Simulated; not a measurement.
# Ca3SnS (model cell, started as antiperovskite): from the cell to its phonons

Task: relax Ca3SnS (model cell, started as antiperovskite), then find its harmonic phonons.

Main program and level: unnamed code; DFT r2SCAN, scalar-relativistic, plane waves, PAW; PAW set soft_1.

This is a report of a sequence of runs, with most program output left out.

The structure was built from a prototype and need not be the compound's stable phase.

In doubt: the program warns that the response may not be converged on this k-mesh (steps 5, 7), which bears on the force constants and all frequencies.

**1. The starting structure**

Symmetry: Pm-3m, No. 221, cubic system. Conventional cell: a = 5.794 Å, b = 5.794 Å, c = 5.794 Å, α = 90.00°, β = 90.00°, γ = 90.00°. Sn has 12 Ca at 4.10 Å nearest. Nearest to S lie 6 Ca at 2.90 Å. Nearest to Ca lie 2 S at 2.90 Å. Farther neighbours and most contacts between anions are not listed.

Coordinates:

```cif
data_structure
_symmetry_space_group_name_H-M 'Pm-3m'
_symmetry_Int_Tables_number 221
_cell_length_a 5.7936
_cell_length_b 5.7936
_cell_length_c 5.7936
_cell_angle_alpha 90.000
_cell_angle_beta 90.000
_cell_angle_gamma 90.000
_cell_volume 194.47
loop_
_atom_site_label
_atom_site_type_symbol
_atom_site_symmetry_multiplicity
_atom_site_Wyckoff_symbol
_atom_site_fract_x
_atom_site_fract_y
_atom_site_fract_z
_atom_site_occupancy
Sn1 Sn 1 a 0.00000 0.00000 0.00000 1
S1 S 1 b 0.50000 0.50000 0.50000 1
Ca1 Ca 3 c 0.50000 0.50000 0.00000 1
```

**2. Bringing the structure to rest**

Harmonic phonons are second derivatives at a point where the forces vanish, and they are wanted at zero stress, so atoms and cell are relaxed first.

File input.yaml:

```yaml
crystal:
  lattice:
    - [5.7936, 0.0, 0.0]
    - [0.0, 5.7936, 0.0]
    - [0.0, 0.0, 5.7936]
  atoms:
    - { symbol: Sn, position: [0.0, 0.0, 0.0] }
    - { symbol: S, position: [0.5, 0.5, 0.5] }
    - { symbol: Ca, position: [0.5, 0.5, 0.0] }
    - { symbol: Ca, position: [0.5, 0.0, 0.5] }
    - { symbol: Ca, position: [0.0, 0.5, 0.5] }
kpoints:
  mp_grid: { grid: [6, 6, 6] }
hamiltonian:
  xc: r2scan
  pseudopotentials: { kind: paw, paw: { folder: soft_1 } }
scf:
  occupations: { method: gaussian, width: 0.01 }
output:
  forces: true
  stress: true
  eigenvalues: true
  write_density: true
  write_potential: true
  elf: true
  volumetric_format: npy
relax:
  adjacent_minimum: "off"
  f_tol: 0.005
  max_steps: 80
  cell: { stress_tol: 0.05 }
```

The run is started by

```sh
> dft run input.yaml --threads 4 --pin off --max-ram 16384MiB --backend cpu --events-out ev --progress --plain --runs-dir out
```

It took 30 s on 4 threads of Arm Neoverse V1, shared host; peak memory 0.97 GiB; 1.9 min of CPU time.

Step by step:

```tsv
step	energy less that of the first step (eV)	largest force component (eV/Å)	pressure (GPa)	volume (Å³)
1	0.0000	0.0000	-6.58	194.47
2	-0.9364	0.0000	-4.06	167.39
3	-1.1770	0.0000	1.85	142.37
4	-1.2073	0.0000	-0.35	149.38
5	-1.2087	0.0000	-0.02	148.22
6*	-1.2058	0.0000	-0.03	148.22
```

Relaxation steps marked * repeat the geometry before them on a plane-wave basis chosen anew for their cell, so energy and pressure can jump there.

Forces are held to the 48 operations that the run works with; a distortion that breaks them can't arise in this run.

```tsv
conventional cell, symmetrised	before	after	change
a (Å)	5.794	5.292	-8.7 %
b (Å)	5.794	5.292	-8.7 %
c (Å)	5.794	5.292	-8.7 %
volume (Å³/atom)	38.89	29.64	-23.8 %
```

The relaxed structure:

```
Sn S Ca
1.0
     5.29224    0.00000    0.00000
     0.00000    5.29224    0.00000
     0.00000    0.00000    5.29224
Sn S Ca
1 1 3
Direct
  0.00000 0.00000 0.00000
  0.50000 0.50000 0.50000
  0.50000 0.50000 0.00000
  0.50000 0.00000 0.50000
  0.00000 0.50000 0.50000
```

Numbers from this step:

- pressure: -0.02538 GPa
- gap on the k-mesh: 0.2702 eV
- volume per atom: 29.64 Å³
- direct gap on mesh: 0.2702 eV

Valence density in the ac plane at fractional y = 0.500, with atoms of S and Ca within 0.2 Å of it. It is the smooth field of the valence electrons, not physical close to the nuclei.

Values in e/Å³, 15 rows by 15 columns, each cell a mean:
```
0.0 0.0 0.0 0.0 0.1 0.9 3.3 5.3 4.7 2.1 0.4 0.1 0.0 0.0 0.0
0.0 0.0 0.0 0.0 0.1 0.4 1.3 2.3 2.0 0.8 0.2 0.1 0.0 0.0 0.0
0.0 0.0 0.0 0.0 0.1 0.1 0.3 0.5 0.5 0.2 0.1 0.0 0.0 0.0 0.0
0.1 0.1 0.0 0.0 0.1 0.1 0.2 0.3 0.3 0.2 0.1 0.1 0.0 0.1 0.1
0.4 0.3 0.1 0.1 0.1 0.3 0.5 0.6 0.6 0.4 0.2 0.1 0.1 0.2 0.4
2.6 1.5 0.5 0.2 0.2 0.6 1.0 1.1 1.1 0.8 0.4 0.2 0.2 0.8 2.1
5.6 3.5 1.1 0.3 0.4 0.8 1.0 0.7 0.8 1.1 0.6 0.3 0.5 2.0 4.7
6.2 4.0 1.3 0.3 0.4 0.9 1.0 0.5 0.7 1.1 0.6 0.3 0.5 2.3 5.3
4.0 2.4 0.7 0.2 0.3 0.7 1.1 1.0 1.0 1.0 0.5 0.2 0.3 1.3 3.3
1.1 0.6 0.2 0.1 0.2 0.4 0.7 0.9 0.8 0.6 0.3 0.1 0.1 0.4 0.9
0.1 0.1 0.1 0.1 0.1 0.2 0.3 0.4 0.4 0.2 0.1 0.1 0.1 0.1 0.1
0.0 0.0 0.0 0.0 0.1 0.1 0.2 0.3 0.3 0.2 0.1 0.0 0.0 0.0 0.0
0.0 0.0 0.0 0.0 0.1 0.2 0.7 1.3 1.1 0.5 0.1 0.0 0.0 0.0 0.0
0.0 0.0 0.0 0.0 0.1 0.6 2.4 4.0 3.5 1.5 0.3 0.1 0.0 0.0 0.0
0.0 0.0 0.0 0.0 0.1 1.1 4.0 6.2 5.6 2.6 0.4 0.1 0.0 0.0 0.0
```
Columns run along a (5.3 Å), rows up along c (5.3 Å). Atoms in or near the plane, at fractional coordinates: S at (0.50, 0.50), Ca at (0.50, 0.00), Ca at (0.00, 0.50).

ELF in the ac plane at fractional y = 0.500, with atoms of S and Ca within 0.2 Å of it. It is the smooth field of the valence electrons, not physical close to the nuclei.

Values, 15 rows by 15 columns, each cell a mean:
```
0.27 0.25 0.15 0.05 0.12 0.68 0.84 0.82 0.84 0.82 0.41 0.05 0.08 0.20 0.26
0.21 0.19 0.13 0.05 0.04 0.35 0.70 0.80 0.78 0.59 0.15 0.03 0.08 0.16 0.20
0.08 0.08 0.07 0.05 0.04 0.07 0.21 0.33 0.29 0.14 0.05 0.04 0.06 0.08 0.08
0.06 0.04 0.03 0.06 0.18 0.29 0.32 0.33 0.33 0.32 0.25 0.12 0.04 0.03 0.05
0.48 0.30 0.07 0.09 0.44 0.73 0.80 0.82 0.82 0.78 0.64 0.25 0.05 0.15 0.41
0.84 0.77 0.37 0.11 0.57 0.84 0.83 0.73 0.77 0.85 0.78 0.32 0.14 0.59 0.82
0.81 0.84 0.61 0.16 0.60 0.85 0.57 0.16 0.29 0.77 0.82 0.33 0.29 0.78 0.84
0.78 0.84 0.65 0.18 0.61 0.84 0.48 0.06 0.16 0.73 0.82 0.33 0.33 0.80 0.82
0.84 0.82 0.50 0.13 0.59 0.85 0.73 0.48 0.57 0.83 0.80 0.32 0.21 0.70 0.84
0.74 0.57 0.18 0.10 0.52 0.81 0.85 0.84 0.85 0.84 0.73 0.29 0.07 0.35 0.68
0.16 0.08 0.03 0.07 0.29 0.52 0.59 0.61 0.60 0.57 0.44 0.18 0.04 0.04 0.12
0.05 0.05 0.05 0.05 0.07 0.10 0.13 0.18 0.16 0.11 0.09 0.06 0.05 0.05 0.05
0.15 0.15 0.11 0.05 0.03 0.18 0.50 0.65 0.61 0.37 0.07 0.03 0.07 0.13 0.15
0.25 0.23 0.15 0.05 0.08 0.57 0.82 0.84 0.84 0.77 0.30 0.04 0.08 0.19 0.25
0.28 0.25 0.15 0.05 0.16 0.74 0.84 0.78 0.81 0.84 0.48 0.06 0.08 0.21 0.27
```
Columns run along a (5.3 Å), rows up along c (5.3 Å). Atoms in or near the plane, at fractional coordinates: S at (0.50, 0.50), Ca at (0.50, 0.00), Ca at (0.00, 0.50).

Electrostatic potential energy in the ac plane at fractional y = 0.500, with atoms of S and Ca within 0.2 Å of it. With pseudopotentials it is smooth inside the atoms' cores, unlike the true potential.

Ten even steps from '_' (-61 eV) to '@' (10 eV), each cell a mean:
```
@@@@@@@@%%**::____==%%@@@@@@@@
@@@@@@@@@@%%++====**%%@@@@@@@@
@@@@@@@@@@%%%%##%%%%@@@@@@@@@@
@@@@@@@@@@@@@@%%@@@@@@@@@@@@@@
##%%%%@@@@@@%%%%%%@@@@@@@@%%%%
--++##@@@@%%**====##@@@@%%**==
__::**%%@@##--==--==%%@@%%==__
__..**%%@@**--======%%%%##==__
..==##%%@@##==----**%%@@%%++::
**##%%@@@@@@##**##%%@@@@%%%%**
%%%%@@@@@@@@@@@@@@@@@@@@@@@@%%
@@@@@@@@@@@@%%%%%%@@@@@@@@@@@@
@@@@@@@@@@%%##****##%%@@@@@@@@
@@@@@@@@%%##==..::++%%@@@@@@@@
@@@@@@@@%%**..____--##@@@@@@@@
```
Columns run along a (5.3 Å; values clipped at the 3rd and 97th percentile), rows up along c (5.3 Å). Atoms in or near the plane, at fractional coordinates: S at (0.50, 0.50), Ca at (0.50, 0.00), Ca at (0.00, 0.50).

In this step the volume went from 38.89 to 29.64 Å³/atom.

**3. Bringing the structure to rest**

The relaxation is repeated from its end on the same settings, as a check that it has come to rest.

input.yaml, as its differences from that of step 2:

```diff
@@ -2,5 +2,5 @@
   lattice:
-    - [5.7936, 0.0, 0.0]
-    - [0.0, 5.7936, 0.0]
-    - [0.0, 0.0, 5.7936]
+    - [5.2922434723, 0.0, 0.0]
+    - [0.0, 5.2922434723, 0.0]
+    - [0.0, 0.0, 5.2922434723]
   atoms:
```

Run time: 9.8 s. Hardware: 4 threads; peak memory 0.71 GiB; 37 s of CPU time.

Little changed from the start: no atom moved by 0.005 Å and no cell edge by 0.1 %.

In this step the volume went from 29.64 to 29.64 Å³/atom.

**4. Relaxing to small forces for the phonons, k-mesh 6×6×6**

Phonons need a cell at rest on their own settings, so the relaxation is repeated with tight tolerances on forces and stress, using the mesh and the filling of the phonon run that follows.

input.yaml, the sections that differ from step 3:

```yaml
scf:
  occupations: { method: fixed }
output:
  forces: true
  stress: true
  eigenvalues: true
relax:
  adjacent_minimum: "off"
  f_tol: 0.001
  max_steps: 60
  cell: { stress_tol: 0.01 }
# crystal, kpoints, hamiltonian: as in step 3
```

It took 11 s on 4 threads; peak memory 0.7 GiB.

Little changed from the start: no atom moved by 0.005 Å and no cell edge by 0.1 %.

This step gave:

```yaml
pressure: 7.24e-4 GPa
gap_on_the_k_mesh: 0.2698 eV
volume_per_atom: 29.63 Å³
direct_gap_on_mesh: 0.2698 eV
```

The forces vanish by symmetry and the pressure is 0.001 GPa, within the tolerances set. The cell now holds 29.63 Å³/atom.

**5. A first phonon run**

The phonons are first tried on the mesh that the gap suggested.

input.yaml, the sections that differ from step 4:

```yaml
crystal:
  lattice:
    - [5.2911695587, 0.0, 0.0]
    - [0.0, 5.2911695587, 0.0]
    - [0.0, 0.0, 5.2911695587]
  atoms:
    - { symbol: Sn, position: [0.0, 0.0, 0.0] }
    - { symbol: S, position: [0.5, 0.5, 0.5] }
    - { symbol: Ca, position: [0.5, 0.5, 0.0] }
    - { symbol: Ca, position: [0.5, 0.0, 0.5] }
    - { symbol: Ca, position: [0.0, 0.5, 0.5] }
output:
  eigenvalues: true
phonons:
  method: dfpt
  dielectric: true
  rigid_motions: translations
# kpoints, hamiltonian, scf: as in step 4
# relax: removed
```

It took 5.5 min on 4 threads; peak memory 4.7 GiB; 22 min of CPU time.

This step gave:

* sum-rule residual before enforcement: 3.93e-4 eV/Å²
* miss of the charge sum rule: 0.002621 e
* estimated error of the dielectric tensor: 0.09256
* estimated error of the Born charges: 0.02037 e
* point group: m-3m
* highest optical mode at the zone centre (no LO-TO term): 372.3 cm⁻¹
* lowest optical zone-centre mode: 31.61 cm⁻¹
* mean high-frequency dielectric constant: 18.27
* largest Born charge (third of the trace): -4.009 e
* mean static dielectric constant: 176.3
* top of the zone-centre spectrum with the field: 381.6 cm⁻¹

The highest optical mode at Γ without the field comes at 372.3 cm⁻¹, but the log warns of the mesh: “the force constants stand on the 6×6×6 k-mesh, whose period is 7.37 times the interband length at k = (0.0000, 0.0000, 0.0000), direct gap 0.270 eV, under 14: take them and everything formed from them as unconverged”.

**6. Tight relaxation, k-mesh 12×12×12**

The k mesh is raised to 12×12×12 since a zone-centre run on the first mesh warned that it was too coarse for the force constants, and the cell is relaxed again on it.

input.yaml, the sections that differ from step 5:

```yaml
kpoints:
  mp_grid: { grid: [12, 12, 12] }
output:
  forces: true
  stress: true
  eigenvalues: true
relax:
  adjacent_minimum: "off"
  f_tol: 0.001
  max_steps: 60
  cell: { stress_tol: 0.01 }
# crystal, hamiltonian, scf: as in step 5
# phonons: removed
```

Elapsed: 28 s, on 4 threads; peak memory 0.91 GiB.

Little changed from the start: no atom moved by 0.005 Å and no cell edge by 0.1 %.

This step gave:

| Property | Result |
| --- | --- |
| pressure | 0.001288 GPa |
| gap on the k-mesh | 0.2684 eV |
| direct gap on mesh | 0.2684 eV |

The forces vanish by symmetry and the pressure is 0.001 GPa, within the tolerances set. The cell now holds 29.63 Å³/atom.

**7. Linear response at the zone centre**

The zone centre is the only wavevector solved here; it holds the modes that light can see, as far as symmetry allows. The response to a homogeneous field gives the Born charges and the dielectric tensor.

input.yaml, as its differences from that of step 6:

```diff
@@ -19,9 +19,6 @@
 output:
-  forces: true
-  stress: true
   eigenvalues: true
-relax:
-  adjacent_minimum: "off"
-  f_tol: 0.001
-  max_steps: 60
-  cell: { stress_tol: 0.01 }
+phonons:
+  method: dfpt
+  dielectric: true
+  rigid_motions: translations
```

Elapsed: 31 min, on 4 threads; peak memory 12 GiB; 2 h of CPU time.

This step gave:

- sum-rule residual before enforcement: 4.49e-4 eV/Å²
- miss of the charge sum rule: 0.002188 e
- estimated error of the dielectric tensor: 0.09376
- estimated error of the Born charges: 0.02071 e
- highest optical mode at the zone centre (no LO-TO term): 372.9 cm⁻¹
- lowest optical zone-centre mode: 45.16 cm⁻¹
- mean high-frequency dielectric constant: 18.28
- largest Born charge (third of the trace): -4.006 e
- mean static dielectric constant: 96.62
- top of the zone-centre spectrum with the field: 382.1 cm⁻¹

Without the LO-TO term. Patterns of degenerate modes are one choice out of their space. Modes at Γ, with each element's share of the kinetic energy:

```tsv
mode	frequency (cm⁻¹)	symmetry	Sn %	S %	Ca %
1	0.0	acoustic	44	12	44
2	0.0	acoustic	44	12	44
3	0.0	acoustic	44	12	44
4	45.2	T1u	49	1	50
5	45.2	T1u	49	1	50
6	45.2	T1u	49	1	50
7	70.6	T2u	0	0	100
8	70.6	T2u	0	0	100
9	70.6	T2u	0	0	100
10	142.6	T1u	7	37	56
11	142.6	T1u	7	37	56
12	142.6	T1u	7	37	56
13	372.9	T1u	0	50	50
14	372.9	T1u	0	50	50
15	372.9	T1u	0	50	50
```

Displacements in mode 6 (45.2 cm⁻¹), the largest set to 1:
```
Sn1 -0.46  0.60  0.84
S2   0.11 -0.14 -0.20
Ca3  0.55 -0.71 -0.32
Ca4  0.55 -0.23 -1.00
Ca5  0.18 -0.71 -1.00
```

Displacements in mode 13 (372.9 cm⁻¹), the largest set to 1:
```
Sn1 -0.01  0.00  0.00
S2   1.00  0.00  0.00
Ca3  0.05  0.00  0.00
Ca4  0.05  0.00  0.00
Ca5 -0.89  0.00  0.00
```

Optical modes at the zone centre, without and with the macroscopic field of the longitudinal modes; each column is sorted by frequency, so a row need not hold one and the same mode. Modes with and without the field, by row:

```tsv
rank among optical modes	no field (cm⁻¹)	q along (1, 0, 0) (cm⁻¹)
1	45.2	45.2
2	45.2	45.2
3	45.2	70.6
4	70.6	70.6
5	70.6	70.6
6	70.6	92.2
7	142.6	142.6
8	142.6	142.6
9	142.6	156.7
10	372.9	372.9
11	372.9	372.9
12	372.9	382.1
```

Born charge (rows field, columns displacement) (e), principal values of the symmetric part by kind of site:

```tsv
atom	atoms with these values	low	middle	high	mean
Sn1	1	-4.01	-4.01	-4.01	-4.01
S2	1	-3.42	-3.42	-3.42	-3.42
Ca3	3	1.88	2.78	2.78	2.48
```

In full for S2:

```
-3.42  0.00  0.00
 0.00 -3.42  0.00
 0.00  0.00 -3.42
```

High-frequency dielectric tensor:

```
18.28  0.00  0.00
 0.00 18.28  0.00
 0.00  0.00 18.28
```

Static dielectric tensor (ions relaxed, fixed cell):

```
96.62  0.00  0.00
 0.00 96.62  0.00
 0.00  0.00 96.62
```

Transverse modes. Infrared lines, with heights relative to the strongest:

```tsv
position (cm⁻¹)	label	relative intensity
45	T1u	100
71	T2u	0.0
143	T1u	34
373	T1u	77
```

Before it was imposed, the acoustic sum rule was missed by 4.5e-4 eV/Å² and the charge sum rule by 0.0022 e. Small misses are needed for a sound result but don't prove that mesh and cutoff are converged. Against the first mesh the highest mode moved by +0.6 cm⁻¹. The lowest optical mode is real, 45.2 cm⁻¹.

The log warns of the k mesh: “the force constants stand on the 12×12×12 k-mesh, whose period is 8.16 times the interband length at k = (0.0000, 0.0000, 0.0000), direct gap 0.268 eV, under 14: take them and everything formed from them as unconverged”.

**8. What came out**

```
space group after relaxation (within 0.01 Å)            : Pm-3m
volume per atom                                         : 29.6 Å³
gap on the k-mesh                                       : 0.268 eV
highest optical mode at the zone centre (no LO-TO term) : 373 cm⁻¹
top of the zone-centre spectrum with the field          : 382 cm⁻¹
lowest optical zone-centre mode                         : 45.2 cm⁻¹
mean high-frequency dielectric constant                 : 18.3
mean static dielectric constant                         : 96.6
largest Born charge (third of the trace)                : -4.01 e
imaginary modes at Γ (the only wavevector solved)       : none
```

What this shows: The structure is stable against zone-centre distortions, since no mode there is imaginary; other wavevectors were not solved, so zone-boundary instabilities are untested. Without the field, the optical modes at Γ span 45 to 373 cm⁻¹. No dispersion was computed. With the macroscopic field of the longitudinal modes the top of the zone-centre spectrum lies at 382 cm⁻¹, against 373 cm⁻¹ without it. Lattice motion raises the mean dielectric constant from 18.28 to 96.62. The strongest infrared line is at 45 cm⁻¹. With the field response the log warns that the k mesh is coarse for the force constants too, so the frequencies may not be converged. Spin-orbit coupling is left out, which can matter for the heavy elements here. The starting cell was built on a prototype and not taken from a measurement, so the phase need not exist. These are harmonic frequencies at zero temperature: anharmonic shifts, linewidths and thermal expansion are left out.

[Logs are printed without paths, hosts, clocks, repeated set-up lines and the standing remarks that a program may print on its own settings, such as how far it seeks lower states.]

[Hosts, paths, dates, database ids (printed as entryN), source tags and the programs' standing remarks are cut or masked in the printed files.]
